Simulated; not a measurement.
## What other settings do to the phonons of Ba2PF (built on the sites of a database entry of Ba2PCl)

Wanted: the effect of changed and faulty phonon settings on Ba2PF (built on the sites of a database entry of Ba2PCl).

Main program and level: unnamed code; DFT PBEsol, scalar-relativistic, plane waves, norm-conserving pseudopotentials.

The structure was built from a prototype and need not be the compound's stable phase.

## (1) Set-up

It takes space group R-3m (No. 166, trigonal). The conventional cell has a = 4.449 Å, b = 4.449 Å, c = 19.522 Å, α = 90.00°, β = 90.00°, γ = 120.00°. Nearest to Ba lie 3 F at 2.99 Å and 3 P at 3.09 Å. P has 6 Ba at 3.09 Å nearest. Nearest to F lie 6 Ba at 2.99 Å. Farther neighbours and most contacts between anions are not listed.

## (2) Zone-centre response

The cell comes from relaxations at this level that are not shown. The zone centre comes first: it holds the modes that light can see, as far as symmetry allows. The response to a homogeneous field gives the Born charges and the dielectric tensor, and its change with displacement the Raman tensors.

input.yaml reads:

```yaml
crystal:
  lattice:
    - [2.2242715885, 1.2841823521, 6.5073926063]
    - [-2.2242715885, 1.2841823521, 6.5073926063]
    - [0.0, -2.5683690489, 6.5073917489]
  atoms:
    - { symbol: Ba, position: [0.254901461, 0.254901461, 0.254901461] }
    - { symbol: Ba, position: [0.745098539, 0.745098539, 0.745098539] }
    - { symbol: P, position: [0.5, 0.5, 0.5] }
    - { symbol: F, position: [0.0, 0.0, 0.0] }
kpoints:
  mp_grid: { grid: [6, 6, 6] }
hamiltonian:
  xc: pbesol
  pseudopotentials: { kind: nc }
scf:
  occupations: { method: fixed }
output:
  eigenvalues: true
phonons:
  method: dfpt
  dielectric: true
  rigid_motions: translations
  raman: true
```

Started as:

```sh
> dft run input.yaml --threads 8 --pin off --max-ram 14336MiB --backend cpu --events-out ev --progress --plain --runs-dir out
```

Numbers of over 12 decimals in the logs are rounded to 6 here.

What it wrote:

```text
Engine: dft, x86_64-unknown-linux-gnu
Pseudopotentials: kind: nc
Pseudopotential: Ba, nc, valence charge 10, recommended cutoff 770 eV (normal), Ba.nc.paw (PseudoDojo's, or run here from an input of PseudoDojo's: the run reads no file of this project's for it)
Pseudopotential: P, nc, valence charge 5, recommended cutoff 598.650497 eV (normal), P.nc.paw (PseudoDojo's, or run here from an input of PseudoDojo's: the run reads no file of this project's for it)
Pseudopotential: F, nc, valence charge 7, recommended cutoff 1142.878222 eV (normal), F.nc.paw (PseudoDojo's, or run here from an input of PseudoDojo's: the run reads no file of this project's for it)
Functional definition: PBEsol
  exchange = pbesol_x
  correlation = pbesol_c
Crystal: 4 atoms, lattice volume = 111.525 Å³
Basis set: ecut = 1142.878222 eV, 9803 PW (Γ), exchange–correlation on 160×160×160 points (8 copies of the dense FFT grid, shifted against one another)
Bands: 20, of which v1, the nominal top of the filled ones, is band 16 counted from 1 (15 counted from 0)
Symmetry: 12 space group operations
k-points: 68 of 216 (irreducible under 2 space group operations, time reversal used)
Non-local potential: Ba, projectors of the file, l = 0: 2, l = 1: 2, l = 2: 2, l = 3: 2
Non-local potential: P, projectors of the file, l = 0: 2, l = 1: 2, l = 2: 2
Non-local potential: F, projectors of the file, l = 0: 2, l = 1: 2, l = 2: 1
Initial density: superposition of atomic densities (chi_scale 0.1, normalization cell, long waves kept (reshape's long-wave potential 0.09 eV rms))
Initial wavefunctions: pseudopotential atomic-orbital guess
Functional: x = pbesol(κ = 0.804, μ = 0.123457), c = pbesol(β = 0.046)
SCF iter   1: F=—  HF=-2417.824651 eV  |F-HF|=—  |Δ(HF+E_count)|=         —  Δρ=4.17e-1  dr2=3.17e2  ethr=3.10e-3  ⟨swp⟩=8.8  Hψ=8851  notcnv=0  defer=123
preconditioner: auto → Resta (q_TF=auto, 2.216 Å⁻¹)  ε∞=4.0  [insulator: Δε(μ)=0.007 eV  Ē_g=10.661 eV  n_scr=22 (ndim 8)  ℏωp=18.6 eV  f_vac=0.000  ε∞_Penn≈4.0]
SCF iter   2: F=—  HF=-2408.313766 eV  |F-HF|=—  |Δ(HF+E_count)|=    9.51e0  Δρ=2.83e-1  dr2=5.61e1  ethr=3.10e-3  ⟨swp⟩=7.6  Hψ=8767  notcnv=0  defer=118
SCF iter   3: F=—  HF=-2390.698438 eV  |F-HF|=—  |Δ(HF+E_count)|=    1.76e1  Δρ=1.18e-1  dr2=1.29e1  ethr=3.10e-3  ⟨swp⟩=5.3  Hψ=4917  notcnv=0  defer=133
SCF iter   4: F=—  HF=-2386.359936 eV  |F-HF|=—  |Δ(HF+E_count)|=    4.34e0  Δρ=1.67e-2  dr2=2.78e-1  ethr=3.10e-3  ⟨swp⟩=4.7  Hψ=4060  notcnv=0  defer=132
SCF iter   5: F=—  HF=-2386.466017 eV  |F-HF|=—  |Δ(HF+E_count)|=   1.06e-1  Δρ=1.94e-2  dr2=5.32e-1  ethr=8.70e-4  ⟨swp⟩=3.0  Hψ=3091  notcnv=0  defer=135
SCF iter   6: F=—  HF=-2386.337229 eV  |F-HF|=—  |Δ(HF+E_count)|=   1.29e-1  Δρ=6.62e-3  dr2=7.03e-2  ethr=8.70e-4  ⟨swp⟩=2.5  Hψ=2601  notcnv=0  defer=133
SCF iter   7: F=—  HF=-2386.319191 eV  |F-HF|=—  |Δ(HF+E_count)|=   1.80e-2  Δρ=1.04e-3  dr2=3.49e-3  ethr=2.20e-4  ⟨swp⟩=3.0  Hψ=2332  notcnv=0  defer=134
SCF iter   8: F=—  HF=-2386.318502 eV  |F-HF|=—  |Δ(HF+E_count)|=   6.88e-4  Δρ=5.52e-4  dr2=5.16e-4  ethr=1.09e-5  ⟨swp⟩=4.2  Hψ=2732  notcnv=0  defer=134
SCF iter   9: F=—  HF=-2386.318387 eV  |F-HF|=—  |Δ(HF+E_count)|=   1.15e-4  Δρ=1.68e-4  dr2=7.56e-5  ethr=1.61e-6  ⟨swp⟩=2.0  Hψ=1823  notcnv=0  defer=134
SCF iter  10: F=—  HF=-2386.318365 eV  |F-HF|=—  |Δ(HF+E_count)|=   2.25e-5  Δρ=4.32e-5  dr2=1.66e-6  ethr=2.36e-7  ⟨swp⟩=2.7  Hψ=2536  notcnv=0  defer=134
SCF iter  11: F=—  HF=-2386.318375 eV  |F-HF|=—  |Δ(HF+E_count)|=   1.01e-5  Δρ=6.32e-6  dr2=2.05e-8  ethr=5.18e-9  ⟨swp⟩=2.4  Hψ=2451  notcnv=0  defer=134
SCF iter  12: F=—  HF=-2386.318375 eV  |F-HF|=—  |Δ(HF+E_count)|=   3.03e-9  Δρ=6.33e-7  dr2=4.97e-10  ethr=6.41e-11  ⟨swp⟩=3.0  Hψ=2614  notcnv=0  defer=134
SCF iter  13: F=-2386.318375 eV  HF=-2386.318375 eV  |F-HF|=1.82e-11  |Δ(HF+E_count)|=  3.96e-10  Δρ=1.84e-7  dr2=4.69e-11  ethr=1.00e-12  ⟨swp⟩=22.9  Hψ=16935  notcnv=0
SCF 1 converged in 13 iterations: F = -2386.318375 eV  dr2 = 4.69e-11
NSCF: frozen V_eff on 5 k-points
DFPT response loops at Γ: preconditioner auto → Resta (q_TF=auto, 2.216 Å⁻¹)  ε∞=8.1 (no band partly filled); β = 1.00, the filter's whole step (`scf.mixing.beta` (0.50) is not read by the response loops at its default; to damp them type it under 1.00, their step now; it binds the ground state too); Broyden in place of MSR1
── the response to a field inside a basis, on 10×10×10 k-points: an SCF that follows is theirs, and a resumed run solves both again ──
Bands: 17, of which v1, the nominal top of the filled ones, is band 16 counted from 1 (15 counted from 0)
k-points: 110
Initial density: handed on by an earlier stage of this run
Initial wavefunctions: pseudopotential atomic-orbital guess (no wavefunctions were taken with the density)
Eigensolver: Dense (110 Hₖ)
SCF iter   1: F=—  HF=-2386.311215 eV  |F-HF|=—  |Δ(HF+E_count)|=         —  Δρ=9.52e-5  dr2=4.17e-6  ethr=1.00e-1
preconditioner: auto → Resta (q_TF=auto, 2.216 Å⁻¹)  ε∞=4.7  [insulator: Δε(μ)=0.928 eV  Ē_g=9.363 eV  n_scr=22 (ndim 8)  ℏωp=17.9 eV  f_vac=0.000  ε∞_Penn≈4.7]
SCF iter   2: F=—  HF=-2386.311217 eV  |F-HF|=—  |Δ(HF+E_count)|=   2.94e-6  Δρ=4.91e-5  dr2=7.13e-7  ethr=1.30e-8
SCF iter   3: F=—  HF=-2386.311219 eV  |F-HF|=—  |Δ(HF+E_count)|=   1.35e-6  Δρ=9.22e-6  dr2=5.17e-8  ethr=2.23e-9
SCF iter   4: F=—  HF=-2386.311219 eV  |F-HF|=—  |Δ(HF+E_count)|=   5.85e-8  Δρ=2.89e-6  dr2=5.15e-9  ethr=1.62e-10
SCF iter   5: F=—  HF=-2386.311219 eV  |F-HF|=—  |Δ(HF+E_count)|=   1.64e-9  Δρ=1.77e-6  dr2=2.28e-9  ethr=1.61e-11
SCF iter   6: F=—  HF=-2386.311219 eV  |F-HF|=—  |Δ(HF+E_count)|=  2.41e-11  Δρ=5.45e-7  dr2=2.24e-10  ethr=7.12e-12
SCF iter   7: F=-2386.311219 eV  HF=-2386.311219 eV  |F-HF|=0.00e0  |Δ(HF+E_count)|=  2.32e-11  Δρ=9.69e-8  dr2=7.33e-12  ethr=1.00e-12
SCF 1 converged in 7 iterations: F = -2386.311219 eV  dr2 = 7.33e-12
DFPT response loops at Γ: preconditioner auto → Resta (q_TF=auto, 2.216 Å⁻¹)  ε∞=8.0 (no band partly filled); β = 1.00, the filter's whole step (`scf.mixing.beta` (0.50) is not read by the response loops at its default; to damp them type it under 1.00, their step now; it binds the ground state too); Broyden in place of MSR1
DFPT response loops at Γ: mixed as the last ones told, above
WARN: field response: ε∞ stands inside a basis, on 10×10×10 points; the force constants stand on the 6×6×6 k-mesh, whose period is 12.20 times the interband length at k = (0.0000, -0.5000, -0.5000), direct gap 0.997 eV, under 14: take them and everything formed from them as unconverged, and compare with a denser kpoints.mp_grid
SCF converged after 13 iterations
Free energy (F): -2386.318375 eV
Harris-Foulkes:  -2386.318375 eV  (|F-HF|=1.82e-11)
Internal energy: -2386.318375 eV  (E = F + TS)
E sigma→0 (E₀):  -2386.318375 eV
Fermi energy:    7.507013 eV
--- Per-component energies (eV) ---
  E_band       = -106.597701
  E_kinetic    = 864.360998
  E_local      = -1517.888011  (includes V_loc(G=0)·N_el)
  E_nonlocal   = 171.457479
  E_hartree    = 444.527910
  E_xc         = -561.166667
  E_vxc        = -513.583949  (∫ρ·V_xc dr)
  E_ewald      = -1787.610083
  E_smearing   = -0.000000  (= −TS)
  E_closure    = 0.000000  (closes the sum)
  Σ components = -2386.318375   (vs F -2386.318375, Δ=0.00e0)
--- Band table (eV; the first three rows and the last of 68) ---
  k-point 0: bands = [... 12 lower, 2.6575, 6.4721, 7.4685, 7.4685, 9.6228, 10.1359, 10.1359, 11.2097]
  k-point 1: bands = [... 12 lower, 2.7459, 6.6040, 7.0322, 7.4592, 9.9642, 10.1161, 10.6126, 11.2875]
  k-point 2: bands = [... 12 lower, 2.8588, 6.7281, 6.9979, 7.4722, 9.6827, 10.2430, 10.9490, 11.6149]
  k-point 67: bands = [... 12 lower, 2.7823, 6.1433, 7.3934, 7.3934, 9.5878, 10.8101, 11.1458, 11.1458]
--- Phonons (Γ-DFPT): 6 representative perturbations + reference, on 68 of 216 k-points (Σ response iterations 20) ---
  k mesh reduced under 2 symmetry operations, with k and −k counted as one. Each operation leaves every solved perturbation unchanged. A smaller set is not considered because the run solves the response to a homogeneous field
  ASR residual: 8.355e-4 → 0.000e0 eV/Å²; symmetrization residual: 1.168e-4 eV/Å²
  ASR residual per site (eV/Å²): 7.40e-5 7.40e-5 4.09e-5 8.36e-4
  Γ frequencies (cm⁻¹): 0.00 0.00 0.00 35.68 35.68 72.16 72.16 94.82 129.60 186.68 186.68 242.62
  ε∞ (high-frequency dielectric tensor):
        7.040490     0.000000    -0.000000
        0.000000     7.040490     0.000000
       -0.000000     0.000000     6.144260
  ε⁰ (static dielectric tensor: ions relaxed, cell fixed):
      161.083756     0.000000     0.000000
        0.000000   161.083756     0.000030
        0.000000     0.000030    27.679206
  ε⁰ − ε∞ (ionic part):
      154.043266     0.000000     0.000000
        0.000000   154.043266     0.000029
        0.000000     0.000029    21.534946
  softest optical mode at Γ: 35.68 cm⁻¹; the repairs (sum rule, projections) moved no ω² at Γ by more than (5.66 cm⁻¹)²
  Born effective charges Z* (e; rows j = field, columns β = displacement):
    site 0:
         2.87179   -0.00000    0.00000
         0.00000    2.87179    0.00000
         0.00000    0.00000    2.29636
    site 1:
         2.87179    0.00000    0.00000
         0.00000    2.87179    0.00000
        -0.00000    0.00000    2.29636
    site 2:
        -3.78278   -0.00000    0.00000
        -0.00000   -3.78278   -0.00000
         0.00000   -0.00000   -2.54980
    site 3:
        -1.96080    0.00000   -0.00000
         0.00000   -1.96080    0.00000
        -0.00000    0.00000   -2.04292
  Z* charge neutrality: 2.922e-3 e pre-enforcement
  solved inside a basis spanned on kpoints, on 10×10×10 k-points transformed towards the longest dipole: ε∞ is read to err by 3.1e-2, Z* by 3.6e-2 e (field_mesh: kpoints solves on kpoints); Z* is corrected for what the basis lacks
  Raman tensors (in the event stream and the table raman_tensors.tsv): an entry may err by 7.7e0 Å², one of the second-order susceptibility by 7.2e-19 pm/V (basis, points and sum rule); their sum over the sites missed zero by 7.105e-15 Å² ahead of its enforcement
  optical modes at Γ without the LO–TO term, one row a degenerate level:
      ω (cm⁻¹)  modes    IR ((D/Å)²/amu)  static Raman (Å⁴/amu)  depolarisation
         35.68      2            19.9083                 0.0000               —
         72.16      2             0.0000               157.7192           0.750
         94.82      1             9.8433                 0.0000               —
        129.60      1             0.0000               846.1946           0.004
        186.68      2            16.2881                 0.0000               —
        242.62      1             1.8392                 0.0000               —
  optical modes at Γ + LO–TO along q̂ = [1.0000, 0.0000, 0.0000]:
      ω (cm⁻¹)  modes    IR ((D/Å)²/amu)  static Raman (Å⁴/amu)  depolarisation
         35.68      1             9.9542                 0.0000               —
         72.16      2             0.0000               157.7192           0.750
         94.82      1             9.8433                 0.0000               —
        119.56      1             1.7380                 0.0000               —
        129.60      1             0.0000               846.1946           0.004
        186.68      1             8.1441                 0.0000               —
        242.62      1             1.8392                 0.0000               —
        266.43      1            16.3602                 0.0000               —
  optical modes at Γ + LO–TO along q̂ = [0.0000, 1.0000, 0.0000]:
      ω (cm⁻¹)  modes    IR ((D/Å)²/amu)  static Raman (Å⁴/amu)  depolarisation
         35.68      1             9.9542                 0.0000               —
         72.16      2             0.0000               157.7192           0.750
         94.82      1             9.8433                 0.0000               —
        119.56      1             1.7380                 0.0000               —
        129.60      1             0.0000               846.1946           0.004
        186.68      1             8.1441                 0.0000               —
        242.62      1             1.8392                 0.0000               —
        266.43      1            16.3602                 0.0000               —
  optical modes at Γ + LO–TO along q̂ = [0.0000, 0.0000, 1.0000]:
      ω (cm⁻¹)  modes    IR ((D/Å)²/amu)  static Raman (Å⁴/amu)  depolarisation
         35.68      2            19.9083                 0.0000               —
         72.16      2             0.0000               157.7192           0.750
        129.60      1             0.0000               846.1946           0.004
        184.15      1             5.4895                 0.0000               —
        186.68      1             8.1441                 0.0000               —
        186.68      1             8.1441                 0.0000               —
        265.15      1             6.1931                 0.0000               —
```

Elapsed: 6.1 min, on 8 threads of Intel Xeon 6975P-C (Granite Rapids), shared host; peak memory 4.9 GiB; 42 min of CPU time.

This step gave:

```
gap on the k-mesh                                       : 0.9182 eV
volume per atom                                         : 27.88 Å³
sum-rule residual before enforcement                    : 8.36e-4 eV/Å²
miss of the charge sum rule                             : 0.002922 e
estimated error of the dielectric tensor                : 0.03117
estimated error of the Born charges                     : 0.03607 e
point group                                             : -3m
highest optical mode at the zone centre (no LO-TO term) : 242.6 cm⁻¹
lowest optical zone-centre mode                         : 35.68 cm⁻¹
mean high-frequency dielectric constant                 : 6.742
largest Born charge (third of the trace)                : -3.372 e
mean static dielectric constant                         : 116.6
top of the zone-centre spectrum with the field          : 266.4 cm⁻¹
```

Without the LO-TO term. Patterns of degenerate modes are one choice out of their space. The modes at Γ (shares of kinetic energy by element, %):

```
mode  frequency (cm⁻¹)  symmetry  Ba %  P %  F %
   1               0.0  acoustic    85   10    6
   2               0.0  acoustic    85   10    6
   3               0.0  acoustic    85   10    6
   4              35.7        Eu    10    4   87
   5              35.7        Eu    10    4   87
   6              72.2        Eg   100    0    0
   7              72.2        Eg   100    0    0
   8              94.8       A2u    11   10   79
   9             129.6       A1g   100    0    0
  10             186.7        Eu     6   87    7
  11             186.7        Eu     6   87    7
  12             242.6       A2u     4   81   15
```

Displacements in mode 5 (35.7 cm⁻¹), the largest set to 1:
```
Ba1 -0.09  0.01  0.00
Ba2 -0.09  0.01  0.00
P3   0.16 -0.01  0.00
F4   1.00 -0.07  0.00
```

Displacements in mode 7 (72.2 cm⁻¹), the largest set to 1:
```
Ba1 -1.00  0.07  0.00
Ba2  1.00 -0.07  0.00
P3   0.00  0.00  0.00
F4   0.00  0.00  0.00
```

Before it was imposed, the acoustic sum rule was missed by 8.4e-4 eV/Å² and the charge sum rule by 0.0029 e. Small misses are needed for a sound result but don't prove that mesh and cutoff are converged. The lowest optical mode is real, 35.7 cm⁻¹.

The log warns of the k mesh: “the force constants stand on the 6×6×6 k-mesh, whose period is 12.20 times the interband length at k = (0.0000, -0.5000, -0.5000), direct gap 0.997 eV, under 14: take them and everything formed from them as unconverged”.

(Part 1 of 2 ends here.)

[Logs are printed without paths, hosts, clocks, repeated set-up lines and the standing remarks that a program may print on its own settings, such as how far it seeks lower states.]

[Hosts, paths, dates, database ids (printed as entryN), source tags and the programs' standing remarks are cut or masked in the printed files.]
